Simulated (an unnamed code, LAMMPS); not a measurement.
# Ionic liquid ethylpyridinium methanesulfonate with water at 300 K (87 atoms): cost and accuracy of settings, part 3 of 4

Aim: see how far forces, energy, pressure and gap of ionic liquid ethylpyridinium methanesulfonate with water at 300 K (87 atoms) move when the settings change, and what each change costs. A setting counts as converged where the r.m.s. difference of forces stays under 1 % of the r.m.s. force.

unnamed code; Kohn-Sham DFT, PBE+D4, PAW (set soft_2), plane waves.

The cell: 24 C, 3 N, 45 H, 3 S and 12 O. The network of contacts between molecules at the start is that of the classical potential that made the cell. The density was typed from a rule of thumb and may lie off the real one at this temperature. Only the Γ point is sampled, in a cell whose shortest periodic width is 10 Å.

So far. Step 5 (Charge +1 (smearing 0.025 eV, spin polarised)): Forces differ from the reference by 97 meV/Å r.m.s., 12 % of their size. It took 12 s and 33 cycles; the reference's time can't be set against it, since the two runs asked for unlike analyses. The charged cell sits on a uniform background, and 3 levels, counted over both spins, are partly filled, with a moment of 1.00 μB; smearing, self-interaction or a start without moments can each leave the charge so.

## Step 7: Support functions high

With localised support functions most steps grow linearly with size, though the diagonalisation grows faster unless the density matrix is cut; this run measures error and cost at this size.

This step: Kohn-Sham DFT, PBE+D4, PAW (set soft_2), localised support functions (high) (unnamed code).

Input file input.yaml:

```yaml
crystal:
  lattice:
    - [9.74801, 0.0, 0.0]
    - [0.0, 9.74801, 0.0]
    - [0.0, 0.0, 9.74801]
  atoms:
    [... the 87 atom lines of step 3 ...]
kpoints:
  mp_grid: { grid: [1, 1, 1] }
hamiltonian:
  xc: pbe
  dispersion: d4
scf:
  occupations: { method: fixed }
  eigensolver: { kind: { support_functions: { accuracy: high } } }
  max_iter: 150
output:
  forces: true
  stress: true
  populations: true
  dos:
    method: { smearing: { sigma: 0.08 } }
    de: 0.1
    projected: { site_lists: { C: [C], H: [H], "N": ["N"], O: [O], S: [S] } }
  eigenvalues: true
```

Run with:

```sh
$ dft run input.yaml --threads 4 --pin off --max-ram 8192MiB --backend cpu --events-out ev --progress --plain --runs-dir out
```

Numbers of over 12 decimals in the logs are rounded to 6 here.

The program printed:

```text
Warning: scf.eigensolver.kind.support_functions: disabling space-group detection — the functions' gradient is summed over unrotated k-points, so no spatial operation reduces the k-mesh or symmetrises the density; time reversal is kept, so that k and −k are solved as one point where they differ and the mesh holds both, and exact exchange and, on two spinor components, a DFT+U term hold to it where the run has them: [...]
Warning: basis.ecutwfc = 631 eV, auto-derived: no grid that the accuracy of the support functions lays serves the files at the lower one that their records recommend; a deck with other species or settings can derive another value
settings of this run that can trade accuracy for cost: scf.eigensolver.kind.support_functions [...]
Engine: dft, x86_64-unknown-linux-gnu
Pseudopotentials: kind: paw
Pseudopotential: C, paw, valence charge 4, recommended cutoff 420 eV (normal), C.paw
Pseudopotential: N, paw, valence charge 5, recommended cutoff 420 eV (normal), N.paw
Pseudopotential: H, paw, valence charge 1, recommended cutoff 420 eV (normal), H.paw
Pseudopotential: S, paw, valence charge 6, recommended cutoff 420 eV (normal), S.paw
Pseudopotential: O, paw, valence charge 6, recommended cutoff 420 eV (normal), O.paw
[... 5 lines on functional and potentials left out ...]
Error: memory limit exceeded: the `scf loop` phase needs 8.78 GiB against the run's memory maximum of 8.00 GiB; largest carriers: support functions 6.06 GiB, kept support functions 0.99 GiB, density mixer 0.51 GiB, unmodelled-tail allowance 0.36 GiB, ion tables 0.35 GiB; [...]
with nothing else changed it takes a maximum of at least 8.78 GiB, with nothing to spare, and 9.66 GiB leaves up to a tenth: --max-ram 9.66GiB where that set the maximum, else more of the term that did, and with no share typed, where 9.66 GiB is over 0.88 of the host's memory or its container's limit, [...]
```

Wall time 5.8 s (4 threads of Intel Xeon 6975P-C (Granite Rapids), shared host); peak memory 0.59 GiB.

The run ended with an error.

The program's message: “Error: memory limit exceeded: the `scf loop` phase needs 8.78 GiB against the run's memory maximum of 8.00 GiB; largest carriers: support functions 6.06 GiB, kept support functions 0.99 GiB, density m …”

The refusal is over memory: the job needs 8.78 GiB where 8.00 GiB were allowed.

## Step 8: Support functions high

After the refusal for memory the run is tried again with basis.xc_grid typed, in the hope of saving memory. Against the reference, the basis becomes support functions and the exchange-correlation grid changes.

Changes to input.yaml since step 7:

```diff
@@ -25 +25,3 @@
   eigenvalues: true
+basis:
+  xc_grid: 1
```

The program printed:

```text
Warning: scf.eigensolver.kind.support_functions: disabling space-group detection — the functions' gradient is summed over unrotated k-points, so no spatial operation reduces the k-mesh or symmetrises the density; time reversal is kept, so that k and −k are solved as one point where they differ and the mesh holds both, and exact exchange and, on two spinor components, a DFT+U term hold to it where the run has them: [...]
Warning: basis.ecutwfc = 631 eV, auto-derived: no grid that the accuracy of the support functions lays serves the files at the lower one that their records recommend; a deck with other species or settings can derive another value
Warning: support functions under the default level of basis.xc_grid: at basis.xc_grid: 1 exchange and correlation are summed on fewer points, where forces can miss the bounds of the functions' level; take no difference of energies between a run at 1 and one at another level, and run at basis.xc_grid: [...]
settings of this run that can trade accuracy for cost: scf.eigensolver.kind.support_functions [...]
Engine: dft, x86_64-unknown-linux-gnu
Pseudopotentials: kind: paw
Pseudopotential: C, paw, valence charge 4, recommended cutoff 420 eV (normal), C.paw
Pseudopotential: N, paw, valence charge 5, recommended cutoff 420 eV (normal), N.paw
Pseudopotential: H, paw, valence charge 1, recommended cutoff 420 eV (normal), H.paw
Pseudopotential: S, paw, valence charge 6, recommended cutoff 420 eV (normal), S.paw
Pseudopotential: O, paw, valence charge 6, recommended cutoff 420 eV (normal), O.paw
[... 5 lines on functional and potentials left out ...]
Error: memory limit exceeded: the `scf loop` phase needs 8.74 GiB against the run's memory maximum of 8.00 GiB; largest carriers: support functions 6.06 GiB, kept support functions 0.99 GiB, density mixer 0.51 GiB, unmodelled-tail allowance 0.36 GiB, iteration grids 0.32 GiB; [...]
with nothing else changed it takes a maximum of at least 8.74 GiB, with nothing to spare, and 9.62 GiB leaves up to a tenth: --max-ram 9.62GiB where that set the maximum, else more of the term that did, and with no share typed, where 9.62 GiB is over 0.88 of the host's memory or its container's limit, [...]
```

Run time: 5.9 s. Hardware: 4 threads; peak memory 0.6 GiB.

The run ended with an error.

The program's message: “Error: memory limit exceeded: the `scf loop` phase needs 8.74 GiB against the run's memory maximum of 8.00 GiB; largest carriers: support functions 6.06 GiB, kept support functions 0.99 GiB, density m …”

The refusal is over memory: the job needs 8.74 GiB where 8.00 GiB were allowed.

## Step 9: Another setting: basis.ecutwfc = "33.1 Ry"

Changed here: basis.ecutwfc = "33.1 Ry".

This step: Kohn-Sham DFT, PBE+D4, PAW (set soft_2), plane waves (unnamed code).

input.yaml, the sections that differ from step 8:

```yaml
scf:
  occupations: { method: fixed }
output:
  forces: true
  stress: true
  populations: true
  dos:
    method: { smearing: { sigma: 0.1 } }
    de: 0.1
    projected: { site_lists: { C: [C], H: [H], "N": ["N"], O: [O], S: [S] } }
  eigenvalues: true
basis:
  ecutwfc: "33.1 Ry"
# crystal, kpoints, hamiltonian: as in step 8
```

The program printed:

```text
[...]
Crystal: 87 atoms, lattice volume = 926.292 Å³
Basis set: ecut = 450.348442 eV, 20005 PW (Γ), exchange–correlation on 144×144×144 points (8 copies of the dense FFT grid, shifted against one another)
Bands: 210, of which v1, the nominal top of the filled ones, is band 123 counted from 1 (122 counted from 0)
Symmetry: 1 space group operations
[...]
k-points: 1
[...]
SCF iter   1: F=—  HF=-17407.994477 eV  |F-HF|=—  |Δ(HF+E_count)|=         —  Δρ=6.17e-3  dr2=8.00e-1  ethr=1.77e-3  ⟨swp⟩=4.0  Hψ=794  notcnv=0  defer=85
[...]
SCF iter   9: F=—  HF=-17407.689247 eV  |F-HF|=—  |Δ(HF+E_count)|=   6.25e-7  Δρ=6.21e-6  dr2=3.39e-7  ethr=1.05e-9  ⟨swp⟩=2.0  Hψ=250  notcnv=0  defer=81
SCF iter  10: F=-17407.689247 eV  HF=-17407.689247 eV  |F-HF|=9.31e-10  |Δ(HF+E_count)|=   9.49e-8  Δρ=2.38e-6  dr2=4.91e-8  ethr=4.07e-11  ⟨swp⟩=17.0  Hψ=1541  notcnv=0
SCF 1 converged in 10 iterations: F = -17407.689247 eV  dr2 = 4.91e-8
[...]
SCF converged after 10 iterations
Free energy (F): -17407.689247 eV
[...]
Internal energy: -17407.689247 eV  (E = F + TS)
E sigma→0 (E₀):  -17407.689247 eV
Fermi energy:    0.125585 eV
[...]
Σ components = -17407.689247   (vs F -17407.689247, Δ=0.00e0)
--- Forces (eV/Å), atoms counted from 1 ---
  atom   1  C      0.42655518     2.33976318    -1.06084507
  atom   2  C      0.17759760    -0.03179870    -0.87484428
  atom   3  N      2.04943204    -0.41479180     0.82834719
  atom   4  C     -1.62528297    -0.54728617    -0.13275872
[...]
atom  87  H     -0.28326042    -0.91884853    -0.27710204
  max |Σ_I F_I| component: 9.89e-5 eV/Å
--- Stress (GPa, compression-positive) ---
        1.572593       0.102800       0.280304
        0.102801       2.424259       0.329229
        0.280303       0.329228       1.830427
  P = ⅓ Tr σ = 1.9424 GPa (19.424 kbar)
--- Band table (eV) ---
[...]
--- Löwdin populations: 87 sites ---
  site symbol       q [e]
     0      C      4.4751
     1      C      4.1338
     2      N      4.8916
[...]
86      H      0.6189
  spilling = 0.016924 (of n_electrons = 246.000000)
```

Wall time 5.1 s (4 threads); peak memory 1.1 GiB; 18 s of CPU time.

Forces differ from the reference by 2.7 meV/Å r.m.s., 0.33 % of their size, within a tolerance of 1 %; the energy by -2.0 meV/atom.

Runs without a result: support functions high (refused); support functions high (refused).

## Step 10: All settings compared

Differences are against the plane-wave reference (Kohn-Sham DFT, PBE+D4, PAW (set soft_2), plane waves), whose r.m.s. force component is 0.828 eV/Å. Energies are set beside the reference only for runs with its functional, potentials and electron count. The program adds a Pulay correction for the finite basis to its stress, so pressure follows the cutoff otherwise than in a code without one. Times are for 4 threads of Intel Xeon 6975P-C (Granite Rapids), shared host. The reference's time includes ELF and grids, which some other runs skip.

```csv
run,"Δ force, r.m.s. (meV/Å)",share of r.m.s. force (%),Δ energy (meV/atom),Δ pressure (GPa),Δ gap (eV),cycles,time,host memory (GiB)
reference,-,-,-,-,-,10,4.9 s,1.1
dispersion D3(BJ),7.36,0.888,-,-0.0311,0,10,3.9 s,1.1
"charge +1 (smearing 0.025 eV, spin polarised)",97.3,11.8,-,-,-,33,12 s,1.5
cutoff 600 eV,5.13,0.620,-3.45,-0.0215,-3.0e-4,10,6.7 s,1.5
basis.ecutwfc = "33.1 Ry",2.73,0.330,-2.04,-0.0067,-2.0e-4,10,5.1 s,1.1
```

## Step 11: What the reference run shows

With the settings judged, the reference run is read for its physics.

Neighbours are counted within 1.34 Å (H-C), 1.21 Å (H-O), 1.85 Å (C-C), 1.79 Å (C-N), 2.17 Å (C-S), 1.88 Å (O-S).

Length of the force by element and coordination:

```csv
element,coordination,atoms,mean length of the force (eV/Å),spread,least,most
C,all,24,1.56,0.596,0.648,2.80
C,3,15,1.48,0.515,0.669,2.80
C,4,9,1.68,0.693,0.648,2.75
H,all,45,1.01,0.507,0.221,2.52
N,all,3,1.68,0.740,0.636,2.25
O,all,12,1.33,0.957,0.350,3.23
O,1,9,1.61,0.948,0.477,3.23
O,2,3,0.481,0.0951,0.350,0.575
S,all,3,1.83,0.981,0.912,3.19
```

Löwdin charges by element and coordination (they lack the spilled electrons, 0.048 e an atom on average):

```csv
element,coordination,atoms,mean charge (e),spread,least,most
C,all,24,-0.179,0.236,-0.689,0.088
C,3,15,-0.0317,0.0647,-0.121,0.088
C,4,9,-0.425,0.210,-0.689,-0.134
H,all,45,0.236,0.058,0.181,0.381
N,all,3,0.104,0.0084,0.0925,0.112
O,all,12,-0.801,0.0303,-0.837,-0.751
O,1,9,-0.814,0.0231,-0.837,-0.759
O,2,3,-0.762,0.0082,-0.771,-0.751
S,all,3,2.37,0.0321,2.33,2.41
```

States in the cell by windows of 1 eV, zero at the Fermi level; the larger projections on atomic orbitals stand beside the total:

```csv
from (eV),to (eV),total,C p,O p,H s,N p,C s
-18,-17,0.0,0.0,0.0,0.0,0.0,0.0
-17,-16,6.0,1.3,0.0,0.5,0.3,3.5
-16,-15,5.3,0.6,0.0,0.5,0.9,3.1
-15,-14,6.6,0.7,0.0,1.3,0.7,3.7
-14,-13,2.0,0.0,0.0,0.4,0.0,0.9
-13,-12,5.0,0.4,0.1,1.1,0.2,2.1
-12,-11,11.1,4.0,0.0,1.5,1.5,3.6
-11,-10,6.0,2.1,0.0,1.4,0.6,1.7
-10,-9,1.2,0.2,0.4,0.2,0.0,0.1
-9,-8,14.6,6.5,1.5,2.5,0.7,1.2
-8,-7,12.9,5.3,1.9,2.7,1.3,0.9
-7,-6,24.9,11.3,3.7,4.7,2.4,0.6
-6,-5,19.3,6.7,5.5,3.1,0.2,0.1
-5,-4,30.8,17.4,3.8,7.4,0.8,0.2
-4,-3,16.0,7.1,3.8,3.8,0.6,0.1
-3,-2,22.1,8.4,11.1,0.6,0.9,0.1
-2,-1,18.6,2.2,14.9,0.6,0.0,0.1
-1,0,13.0,0.6,11.9,0.1,0.0,0.1
0,1,0.6,0.0,0.6,0.0,0.0,0.0
1,2,3.1,2.2,0.0,0.1,0.7,0.0
2,3,6.7,5.6,0.0,0.1,0.7,0.0
3,4,2.3,2.1,0.0,0.0,0.0,0.0
4,5,2.1,0.2,0.0,1.1,0.0,0.3
```

With fixed occupations the program's Fermi level is the highest filled level; weight inside the gap is the broadening of levels at its edges.

Between -23 and -18 eV lie 30 more states.

The levels nearest the highest filled one (over half full), pooled over k-points and spins:

```csv
level less the highest filled one (eV),occupation
-0.922,2
-0.820,2
-0.711,2
-0.695,2
-0.378,2
0,2
1.96,0
2.01,0
2.37,0
2.91,0
3.01,0
3.09,0
```

ELF in the ab plane at fractional z = 0.374, with atoms of C and H and S and O within 0.2 Å of it. It is the smooth field of the valence electrons, not physical close to the nuclei.

Ten even steps from '_' (0.01 × 1e-1) to '@' (9.98 × 1e-1), each cell a mean:
```
______________..::::..________--++==--======::________
__::====::____..::==--..______==++==++####**--________
**@@@@@@##--____..::--::______..::==##@@@@@@##..______
%%@@@@@@%%++--..____....________..--%%@@@@@@%%::____..
**@@@@@@##**##**::________________..**@@@@@@++______..
::++##**==##@@@@##::________________..==++==..________
..--++****%%@@@@@@++__________________________________
::++##**++##@@@@%%==______::====--..__________________
..==**++----++**==..____..++%%@@%%==__________________
____..::..______________::++%%@@%%++..____..__________
______________________..::++##%%##==....==##--________
____________________..==++**==::====--++@@@@##..____..
::......__......____::##%%%%++::++##++%%@@@@%%..__::--
==----------++++::__..##@@%%##++****++##@@@@++__::++++
**++====++**####++..__--####==--==++****##**::__==****
**--__--####%%%%**..____....____--%%@@%%**::____==++++
====::--####%%%%==......________++@@@@@@%%::____..::--
**%%%%++==++**++::++##++==--..__::%%@@@@##..______..::
##%%%%++....::..--%%@@######**..__::++++::____--++++++
----++==..______--##%%++**%%%%==____________::##@@@@##
----++++::______::++##++**%%##==____________..##@@@@##
******++::______..==##%%##**==..______..::..__::******
==++==--..________--**##++::________..--**++..__..::--
......______________..::..______::::::==++**--________
```
Columns run along a (9.7 Å), rows up along b (9.7 Å). Atoms in or near the plane, at fractional coordinates: C at (0.56, 0.49), H at (0.77, 0.46), H at (0.68, 0.31), H at (0.74, 0.86), C at (0.03, 0.16), S at (0.08, 0.33), H at (0.25, 0.73), H at (0.09, 0.84), O at (0.43, 0.16), H at (0.36, 0.23).

(Part 3 of 4 ends here.)

[Logs are printed without paths, hosts, clocks, repeated set-up lines and the standing remarks that a program may print on its own settings, such as how far it seeks lower states.]

[Hosts, paths, dates, database ids (printed as entryN), source tags and the programs' standing remarks are cut or masked in the printed files.]
